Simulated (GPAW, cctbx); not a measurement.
## YPt2Pb2: deformation density and structure factors from DFT

Question: by how much does bonding change the X-ray structure factors of YPt2Pb2, how firmly does DFT give the change, and what does a routine refinement make of it?

The start was made by putting kin elements into a known structure type; the compound need not exist, or be stable, in this form. All numbers below are calculated.

## Step 1: Find the equilibrium geometry

The density hangs on the geometry, so cell and atoms are relaxed first, with the symmetry held. The cutoff is set higher than for the density because stress converges slowly with plane waves.

Settings: GPAW 26.7.0, PBE, 570 eV, 5×5×5 k-points, Fermi–Dirac width 0.1 eV, BFGS to 0.03 eV/Å.

```text
cell
1.0
     4.603000000    0.000000000    0.000000000
     0.000000000    4.603000000    0.000000000
    -2.301500000   -2.301500000    5.568500000
Pb Pt Y
2 2 1
Direct
0.366300000 0.366300000 0.732600000
0.633700000 0.633700000 0.267400000
0.250000000 0.750000000 0.500000000
0.750000000 0.250000000 0.500000000
0.000000000 0.000000000 0.000000000
```

```console
$ OMP_NUM_THREADS=1 mpirun -n 4 gpaw python run.py > gpaw.log
```

```text
BFGS:    0      -26.190942        1.366239
BFGS:    1      -26.270442        0.935199
BFGS:    2      -26.359251        0.261472
BFGS:    3      -26.362431        0.228583
...
BFGS:   10      -26.481841        0.388918
BFGS:   11      -26.494309        0.197863
BFGS:   12      -26.497692        0.028288
cell  4.9745 4.9745 6.1454  113.87 113.87 90.00
volume 124.700 A^3, largest force 0.024 eV/A, largest stress 0.18 GPa
```

After 12 steps the volume has changed by +5.7 % and the energy by -0.307 eV; the largest stress left is 0.18 GPa. It took 3.9 min on 4 cores of Intel(R) Xeon(R) Platinum 8375C CPU @ 2.90GHz (Ice Lake) (shared host), peak memory 1.4 GiB.

Relaxed structure: I4/mmm (no. 139), a = 4.9745 Å, b = 4.9745 Å, c = 10.0784 Å, α = 90.00°, β = 90.00°, γ = 90.00°.

```csv
atom,mult.,x,y,z
Pb1,4,0,0,0.3572
Pt1,4,0,1/2,1/4
Y1,2,0,0,0
```

## Step 2: Density and charge transfer

X-rays see the whole electron density, so the PAW density is rebuilt with its core regions. Subtracting spherical free atoms from the same code cancels the cores and leaves the deformation density Δρ, the part due to bonding.

Settings: PBE, 450 eV, 5×5×5 k-points, Fermi–Dirac width 0.1 eV; primitive cell of 5 atoms.

```console
$ OMP_NUM_THREADS=1 mpirun -n 4 gpaw python run.py > gpaw.log
```

```text
|iter:   1|       0s |  -27.105838 | +0.23 |       |
|iter:   2|       1s |  -26.995519 | -1.74 | -1.34 |
|iter:   3|       2s |  -26.444766 | -1.53 | -1.38 |
...
|iter:  10|       9s |  -26.372461c| -6.49 | -4.58c|
|iter:  11|      10s |  -26.372459c| -6.98 | -4.79c|
|iter:  12|      10s |  -26.372459c| -7.55c| -5.57c|
```

```text
gpts.py:43: UserWarning: Initial realspace grid (25,25,32) inconsistent with symmetries.
gpts.py:43: UserWarning: Initial realspace grid (25,25,32) inconsistent with symmetries.
gpts.py:43: UserWarning: Initial realspace grid (25,25,32) inconsistent with symmetries.
gpts.py:43: UserWarning: Initial realspace grid (25,25,32) inconsistent with symmetries.
gpts.py:70: UserWarning: Using symmetrized grid: (32,32,32).
gpts.py:70: UserWarning: Using symmetrized grid: (32,32,32).
gpts.py:70: UserWarning: Using symmetrized grid: (32,32,32).
gpts.py:70: UserWarning: Using symmetrized grid: (32,32,32).
grid (64, 64, 64)  electrons 359.000  moved by bonding 1.098 e
deformation density beyond 0.5 A of the nuclei: max 0.070, min -0.220 e/A^3
atom        x       y       z   Voronoi charge  moment
Pb1    0.3572  0.3572  0.7143      0.012       0.00
Pb2    0.6428  0.6428  0.2857      0.012       0.00
Pt3    0.2500  0.7500  0.5000     -0.198       0.00
Pt4    0.7500  0.2500  0.5000     -0.198       0.00
Y 5    0.0000  0.0000  0.0000      0.373       0.00
mean inner potential of superposed free atoms 23.060 V
total magnetic moment 0.000 muB
```

Deformation density in a plane through the shortest contact of the Pb atom at the origin, in 0.01 e/Å³ (clipped at ±99); x from -1.6 to 4.3 Å, y from 2.4 down to -2.4 Å:

```text
 -5  -2   1   3   1  -2  -4  -4  -1  -1  -2  -2  -1   0   0   0
  . -16  -2   2   1  -1  -3  -3  -2   0   0   0   0   0   0  -1
-11 -10   0   2   1  -1  -1  -1   0   2   2   2   2   1   0  -1
 -3   0   4   2  -1  -2  -1   0   2   3   3   2   2   2   2   0
  2   5   3  -4  -5  -5  -3   1   2  -1  -2   0   1   1   3   2
  2   2  -3  -1   .  -1  -5   2   3  -5 -21   .  -8  -1   2   2
  1   0  -3   .   .   .  -4   3   3  -8   .   .   .  -7   1   2
  0   0  -3   0   .  -2  -3   3   3  -2  -7   . -17  -4   2   2
  0   1   1  -2  -3  -3  -1   2   3   1   1  -1  -2   3   4   0
  1   2   4   4   2   0   0   1   2   2   2   2   3   5  -1  -5
 -1   0   2   4   2   1   0   0   1   1   2   2   3   1  -4   3
 -3  -1  -2  -2   1   0   0   0   0   0   1   1   1  -2  -2   .
 -1   .   .  -2  -1   0   0   0   0   0   0   0   0  -1  -2   3
```

Atoms in or within 0.15 Å of the plane: Pb (0.0, 0.0), Pt (2.7, 0.0) Å. Dots mark points within about 0.45 Å of a nucleus; large values next to them are atomic features.

Pt gains most (-0.20 e) and Y loses most (+0.37 e), which isn't the order of electronegativity: valence and coordination count too, and Voronoi cells cut space at the midplane whatever the atoms' sizes. Along the shortest contact from the Pb atom at the map's origin, Pb–Pt at 2.71 Å, Δρ is +0.05 e/Å³ at the midpoint: a modest build-up. At the midpoints of other shortest contacts it is +0.05 (Pb–Pb, 2.88 Å) e/Å³. Point values carry grid noise of about 0.01 e/Å³. The run needed 12 iterations, 21 s.

## Step 3: From the density to structure factors

The Fourier components of Δρ, added to those of the free atoms, give the static X-ray structure factors; the Mott–Bethe relation turns them into the Fourier components V of the potential that fast electrons feel.

```text
static structure factors of the conventional cell: F in electrons, V (Mott-Bethe) in volts
   h  k  l      d  |F| table  |F| free   |F| DFT   change   |V| free  |V| DFT  change %
   0  0  2  5.0392   294.919   294.496   295.056    0.560     5.778    5.517     -4.5
   1  0  1  4.4607   121.820   121.530   121.755    0.225     1.835    1.753     -4.5
   1  1  0  3.5175    79.785    79.860    79.448   -0.412     3.215    3.309      2.9
   1  1  2  2.8843   273.682   273.544   273.249   -0.294     6.663    6.708      0.7
   1  0  3  2.7841   319.638   319.496   319.054   -0.442     7.685    7.748      0.8
   0  0  4  2.5196    75.916    75.835    74.945   -0.890     2.164    2.268      4.8
   2  0  0  2.4873   603.789   603.484   602.749   -0.734    13.020   13.104      0.6
   2  0  2  2.2304   258.239   258.094   257.221   -0.873     4.460    4.540      1.8
   2  1  1  2.1724   108.682   108.674   108.575   -0.099     1.550    1.559      0.6
   1  1  4  2.0483   431.526   431.297   430.538   -0.759     7.581    7.640      0.8
   1  0  5  1.8681   112.865   112.845   112.783   -0.062     2.464    2.468      0.2
   2  1  3  1.8548   286.000   285.951   285.929   -0.023     5.532    5.534      0.0
   2  0  4  1.7701    66.701    66.476    66.297   -0.179     1.607    1.617      0.6
   2  2  0  1.7588   544.738   544.435   543.993   -0.442     9.867    9.892      0.3
```

The largest X-ray change is -0.89 e on 004, 1.2 % of |F|. For electrons V goes as (Z − F)/g², so a change of F counts against Z − F, which is small at low angle and wherever the atoms' terms cancel: |V| of 004 moves by +4.8 % (2.16 to 2.27 V) against -1.2 % in |F|. The last three rows still change by up to 0.44 e; the table stops while the angles are still low. The tabulated Hartree–Fock atoms differ from the free DFT atoms by up to 0.42 e, so the choice of reference atom matters too.

## Step 4: Which functional?

The same geometry is run with other functionals, to see whether the bonding signal is larger than the spread between approximations. Free atoms are LDA for LDA and PBE otherwise. Any other changed setting is in the row's label.

```
   run  ΔF 004 (e)  ΔF 202 (e)  ΔF 114 (e)  q(Pt) (e)  moved (e)  time
   PBE      -0.890      -0.873      -0.759     -0.198      1.098  21 s
   LDA      -0.880      -0.863      -0.766     -0.198      1.083  19 s
revPBE      -0.885      -0.871      -0.747     -0.204      1.108  20 s
```

At the base's settings ΔF(004) spans -0.890 to -0.880 e, a spread of 1 % of the PBE value; over the three listed reflections the spread is at most 3 %, so sign and size hold across the functionals. Times are from shared hosts.

## Step 5: What a spherical-atom refinement makes of it

Routine crystallography fits spherical atoms. To see the bias, intensities are simulated from tabulated atoms plus the DFT change ΔF, so that bonding alone can misfit (4176 reflections of the full sphere, merged to the counts below, to 0.5 Å, 0.5 % proportional noise plus counting noise, assumed isotropic U as listed, Δρ smeared by the mean U) and refined with cctbx over different ranges.

| range | data | R1 | GooF | U Pb1 (true 0.0051) | U Pt1 (true 0.0052) | U Y1 (true 0.0068) | largest shift (Å) | Δρ max, min (e/Å³) |
| --- | --- | --- | --- | --- | --- | --- | --- | --- |
| all data | 344 | 0.0028 | 0.93 | 0.0051 | 0.0052 | 0.0068 | 0.0001 | 0.35, -0.42 |
| low resolution, d > 0.84 | 85 | 0.0021 | 0.91 | 0.0050 | 0.0052 | 0.0067 | 0.0000 | 0.16, -0.25 |
| high order, d < 0.75 | 228 | 0.0034 | 0.93 | 0.0051 | 0.0052 | 0.0068 | 0.0001 | 0.38, -0.31 |
| occupancies free, d > 0.7 | 138 | 0.0021 | 0.90 | 0.0051 | 0.0052 | 0.0067 | 0.0000 | 0.17, -0.27 |

With all data GooF is 0.93, so at this noise the bonding hardly shows; the top residual peak, near noise level, lies 1.72 Å from Pb and 1.72 Å from Pb. No U is off by more than 3 s.u. at low resolution. With Pb1 held at 1 and the scale free, the other occupancies refine to Pt1 1.000(0.001) and Y1 0.999(0.002), within three s.u. of full.

## Step 6: Answer

Bonding moves 1.10 e in the primitive cell of YPt2Pb2 and changes the structure factors of the conventional cell in the table above by at most 0.89 e (004, 1.2 %). The shortest bond, Pb–Pt, has Δρ = +0.05 e/Å³ at its midpoint. At the base's settings ΔF(004) spans -0.890 to -0.880 e, a spread of 1 % of the PBE value; over the three listed reflections the spread is at most 3 %, so sign and size hold across the functionals. With all data GooF is 0.93, so at this noise the bonding hardly shows. Limits: static density, frozen cores, no spin–orbit coupling.

[Outputs are excerpts: Python notices, other lines and further rows are left out; steps that failed or that the build refused (PBEsol, TPSS) are not shown.]

[Logs are printed without paths, hosts, clocks, repeated set-up lines and the standing remarks that a program may print on its own settings, such as how far it seeks lower states.]
